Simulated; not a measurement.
# Simulated STM of Pt(110)-(1x2)-Se, hollow site, part 4 of 4

Aim: Tersoff-Hamann images and vacuum spectra of Pt(110)-(1x2)-Se, hollow site.

Plane-wave DFT, PBEsol, built-in PAW (the session's first sound run).

So far, work function, upper face (eV): step 2 (relaxing the slab, PBEsol) 4.80; step 3 (band densities for the images, PBEsol) 4.81; step 4 (another functional: hamiltonian.xc = "rpbe") 4.58; step 5 (another functional: hamiltonian.xc = "lda") 5.04.

## 7. A changed input

Level of this step: plane-wave DFT, PBEsol, built-in PAW; Tersoff-Hamann images.

Another changed input: it repeats the earlier run that gave the images with basis.xc_grid to 1 and kpoints.mp_grid.shift to [0.5, 0.5, 0.0]; its output block differs too.

input.yaml

```yaml
crystal:
  lattice:
    - [7.84, 0.0, 0.0]
    - [0.0, 2.7718585823, 0.0]
    - [0.0, 0.0, 23.5700426489]
  atoms:
    - { symbol: Pt, position: [0.0, 0.0, 0.3606272643] }
    - { symbol: Pt, position: [0.5, 0.0, 0.3606272643] }
    - { symbol: Pt, position: [0.25, 0.5, 0.4194277218] }
    - { symbol: Pt, position: [0.75, 0.5, 0.4194277218] }
    - { symbol: Pt, position: [-0.0085782778, 0.0, 0.4781464602] }
    - { symbol: Pt, position: [0.5085782778, 0.0, 0.4781464602] }
    - { symbol: Pt, position: [0.25, 0.5, 0.5333087685] }
    - { symbol: Pt, position: [0.75, 0.5, 0.5457187714] }
    - { symbol: Pt, position: [0.002331252, 0.0, 0.5973663289] }
    - { symbol: Pt, position: [0.497668748, 0.0, 0.5973663289] }
    - { symbol: Se, position: [0.25, 0.5, 0.640851599] }
kpoints:
  mp_grid: { grid: [8, 22, 1], shift: [0.5, 0.5, 0.0] }
hamiltonian:
  xc: pbesol
scf:
  occupations: { method: fermi_dirac, width: 0.05 }
  convergence: { dr2_threshold: 1.0e-09 }
  n_extra_bands: 23
efield:
  axis: 3
  dipole_correction: true
  ramp_position: 0.97
  ramp_width: 0.06
output:
  band_densities: [{ e_range: [-0.4, 0] }, { e_range: [0, 0.4] }]
  write_potential: true
  write_density: true
  volumetric_format: npy
basis:
  xc_grid: 1
```

Launch:

```
> dft run input.yaml --threads 4 --pin off --max-ram 6144MiB --backend cpu --events-out ev --progress --plain --runs-dir out
```

Numbers of over 12 decimals in the logs are rounded to 6 here.

Log:

```text
[...]
Crystal: 11 atoms, lattice volume = 512.209 Å³
Basis set: ecut = 420 eV, 10001 PW (Γ)
Bands: 121, of which v1, the nominal top of the filled ones, is band 98 counted from 1 (97 counted from 0)
Symmetry: 4 space group operations
[...]
k-points: 44 of 176
[...]
SCF iter   1: F=—  HF=-129257.659436 eV  |F-HF|=—  |Δ(HF+E_count)|=         —  Δρ=9.81e-3  dr2=4.82e0  ethr=1.77e-3  p=0.037 e·Å  D=1.30e-2 V/Å  ΔV_dip=-0.31 eV  dr2_dipole=1.57e0  V_vac-E_F(+/−)=4.76/5.07 eV  ⟨swp⟩=7.8  Hψ=22789  notcnv=0  defer=274
[...]
SCF iter  13: F=-129257.553873 eV  HF=-129257.553873 eV  |F-HF|=9.02e-10  |Δ(HF+E_count)|=  6.98e-10  Δρ=2.42e-7  dr2=8.56e-10  ethr=1.00e-12  p=0.074 e·Å  D=2.61e-2 V/Å  ΔV_dip=-0.61 eV  dr2_dipole=2.88e-11  V_vac-E_F(+/−)=4.81/5.42 eV  ⟨swp⟩=15.4  Hψ=20302  notcnv=0
SCF 1 converged in 13 iterations: F = -129257.553873 eV  dr2 = 8.56e-10
[...]
SCF converged after 13 iterations
Free energy (F): -129257.553873 eV
[...]
Internal energy: -129257.407064 eV  (E = F + TS)
E sigma→0 (E₀):  -129257.480469 eV
Entropy (-TS):   -0.146809 eV (-13.346 meV/atom)
Fermi energy:    3.836422 eV
Dipole field:    D = 0.026055 V/Å  (p = 0.073752 e·Å, saw-weighted, corrected)
Work function:   Φ+ = 4.8068 eV   Φ− = 5.4209 eV
[...]
--- Band table (eV; the first three rows and the last of 44) ---
  k-point 0: bands = [... 94 lower, 3.3818, 3.4549, 3.5583, 3.6036, 3.6725, 3.7461, 3.7608, 3.8588, ... 19 higher]
  k-point 1: bands = [... 94 lower, 3.3319, 3.3478, 3.4701, 3.5331, 3.7071, 3.7950, 3.8225, 3.9907, ... 19 higher]
  k-point 2: bands = [... 94 lower, 3.1948, 3.2974, 3.3741, 3.4111, 3.6599, 3.8940, 3.9360, 4.0398, ... 19 higher]
  k-point 43: bands = [... 94 lower, 4.0253, 4.0651, 4.1866, 4.5942, 4.6692, 5.5014, 5.5732, 6.2765, ... 19 higher]
--- Band densities, each state counted as filled ---
  window                                       electrons  max residual (eV)  cut levels
  e_range: [-0.4, 0]                            7.181818             3.9e-6           0
  e_range: [0, 0.4]                             5.454545             2.1e-5           0
```

Wall time 83 s (4 threads of AMD EPYC 9R14 (Zen 4), shared host); peak memory 3.3 GiB.

Numbers from this step:

```yaml
energy_at_zero_smearing: -129257.4805 eV
work_function_upper_face: 4.807 eV
work_function_lower_face: 5.421 eV
dipole_along_the_normal: 0.07375 e·Å
decay_constant_at_minus_0p4_v: 1.275 Å⁻¹
decay_constant_at_plus_0p4_v: 1.245 Å⁻¹
step_between_the_vacuum_levels: -0.6141 eV
```

Tip height over the top atom over a1 and a2. Constant current at the density 6.240e-06 e/Å^3, sample bias -0.4 V.

Values in Å, 12 rows by 16 columns, each cell a mean:
```
3.46 3.56 3.66 3.74 3.76 3.72 3.62 3.51 3.42 3.35 3.28 3.22 3.20 3.25 3.31 3.38
3.45 3.55 3.66 3.74 3.76 3.71 3.62 3.50 3.41 3.34 3.27 3.22 3.20 3.24 3.30 3.37
3.44 3.54 3.65 3.74 3.75 3.71 3.61 3.49 3.40 3.33 3.26 3.21 3.19 3.23 3.29 3.35
3.42 3.53 3.64 3.73 3.75 3.70 3.60 3.47 3.38 3.31 3.25 3.19 3.18 3.21 3.27 3.33
3.41 3.52 3.64 3.72 3.74 3.70 3.59 3.46 3.37 3.30 3.24 3.19 3.17 3.20 3.26 3.32
3.40 3.51 3.63 3.72 3.74 3.69 3.59 3.46 3.36 3.29 3.23 3.18 3.16 3.20 3.26 3.31
3.40 3.51 3.63 3.72 3.74 3.70 3.59 3.46 3.36 3.29 3.23 3.18 3.17 3.20 3.26 3.32
3.41 3.52 3.64 3.73 3.74 3.70 3.59 3.47 3.38 3.31 3.24 3.19 3.17 3.21 3.27 3.33
3.43 3.53 3.65 3.73 3.75 3.71 3.60 3.48 3.39 3.32 3.25 3.20 3.18 3.22 3.28 3.34
3.44 3.55 3.65 3.74 3.75 3.71 3.61 3.50 3.41 3.34 3.27 3.21 3.19 3.24 3.30 3.36
3.46 3.55 3.66 3.74 3.76 3.72 3.62 3.51 3.42 3.35 3.28 3.22 3.20 3.24 3.31 3.37
3.46 3.56 3.66 3.74 3.76 3.72 3.62 3.51 3.43 3.35 3.28 3.23 3.21 3.25 3.31 3.38
```
Columns: a1 from 0 to 0.963; rows upwards: a2 from 0 to 0.95.

Tip height over the top atom over a1 and a2. Constant current at the density 6.216e-06 e/Å^3, sample bias +0.4 V.

Values in Å, 12 rows by 16 columns, each cell a mean:
```
3.43 3.55 3.67 3.76 3.77 3.73 3.63 3.50 3.38 3.28 3.19 3.12 3.10 3.15 3.23 3.31
3.43 3.55 3.67 3.76 3.77 3.73 3.63 3.50 3.38 3.28 3.19 3.12 3.09 3.14 3.22 3.31
3.42 3.55 3.67 3.76 3.77 3.73 3.63 3.49 3.37 3.27 3.18 3.11 3.09 3.14 3.22 3.30
3.42 3.55 3.67 3.76 3.78 3.73 3.63 3.49 3.37 3.26 3.17 3.10 3.08 3.13 3.21 3.30
3.42 3.55 3.67 3.76 3.78 3.73 3.63 3.49 3.37 3.26 3.17 3.10 3.07 3.12 3.20 3.29
3.42 3.55 3.67 3.76 3.78 3.73 3.63 3.49 3.36 3.26 3.16 3.09 3.07 3.12 3.20 3.29
3.42 3.55 3.67 3.76 3.78 3.73 3.63 3.49 3.36 3.26 3.16 3.10 3.07 3.12 3.20 3.29
3.42 3.55 3.67 3.76 3.78 3.73 3.63 3.49 3.37 3.26 3.17 3.10 3.08 3.13 3.21 3.30
3.42 3.55 3.67 3.76 3.77 3.73 3.63 3.49 3.37 3.27 3.18 3.11 3.08 3.13 3.21 3.30
3.43 3.55 3.67 3.76 3.77 3.73 3.63 3.50 3.38 3.27 3.18 3.12 3.09 3.14 3.22 3.31
3.43 3.55 3.67 3.76 3.77 3.73 3.63 3.50 3.38 3.28 3.19 3.12 3.10 3.15 3.23 3.31
3.43 3.55 3.67 3.76 3.77 3.73 3.63 3.50 3.38 3.28 3.19 3.12 3.10 3.15 3.23 3.31
```
Columns: a1 from 0 to 0.963; rows upwards: a2 from 0 to 0.95.

```
                                      quantity  this run  earlier run  difference
                work function, upper face (eV)     4.807        4.810     -0.0028
                work function, lower face (eV)     5.421        5.422     -0.0013
                 dipole along the normal (e·Å)   0.07375      0.07357      1.8e-4
                decay constant at -0.4 V (Å⁻¹)     1.275        1.273      0.0019
corrugation at -0.4 V, setpoint from 3.5 Å (Å)    0.6045       0.6002      0.0043
                decay constant at +0.4 V (Å⁻¹)     1.245        1.242      0.0028
corrugation at +0.4 V, setpoint from 3.5 Å (Å)    0.7137       0.8011      -0.087
```

What moves beyond 0.01 in its unit (for the dipole 0.5 % and 5e-5 e·Å, for corrugations under 0.1 Å a tenth of their size): corrugation at +0.4 V, setpoint from 3.5 Å (-0.0874 Å).

## 8. Outcome

| Property | Result |
| --- | --- |
| work function | 4.81 eV |
| filled states, sample bias -0.05 V, setpoint the mean density at 3.5 Å | corrugation 0.43 Å, highest over Se |
| filled states, sample bias -0.4 V, setpoint the mean density at 3.5 Å | corrugation 0.60 Å, highest 1.4 Å off the nearest upper atom (Se) |
| filled states, sample bias -1.2 V, setpoint the mean density at 3.5 Å | corrugation 0.75 Å, highest over Se |
| empty states, sample bias +0.05 V, setpoint the mean density at 3.5 Å | corrugation 0.56 Å, highest over Se |
| empty states, sample bias +0.4 V, setpoint the mean density at 3.5 Å | corrugation 0.80 Å, highest over Se |
| empty states, sample bias +1.2 V, setpoint the mean density at 3.5 Å | corrugation 1.1 Å, highest over Se |

What this shows: The bright spots lie over Se or, by bias and height, over a site between the upper atoms in the filled states and over Se in the empty states, with corrugations from 0.43 to 1.1 Å. Between 3 and 5 Å the density falls as exp(−2κz) with κ from 1.18 to 1.28 Å⁻¹, so the current drops by a factor of 11 to 13 per ångström. Windows of 0.1 eV or less hold few states of the mesh, so their images are sensitive to sampling. The Tersoff-Hamann model takes an s-wave tip and leaves out forces between tip and sample. The in-plane cell was held at the value typed in, not relaxed. Spin-orbit coupling is left out, which matters for the bands of elements this heavy.

[Logs are printed without paths, hosts, clocks, repeated set-up lines and the standing remarks that a program may print on its own settings, such as how far it seeks lower states.]

[Hosts, paths, dates, database ids (printed as entryN), source tags and the programs' standing remarks are cut or masked in the printed files.]
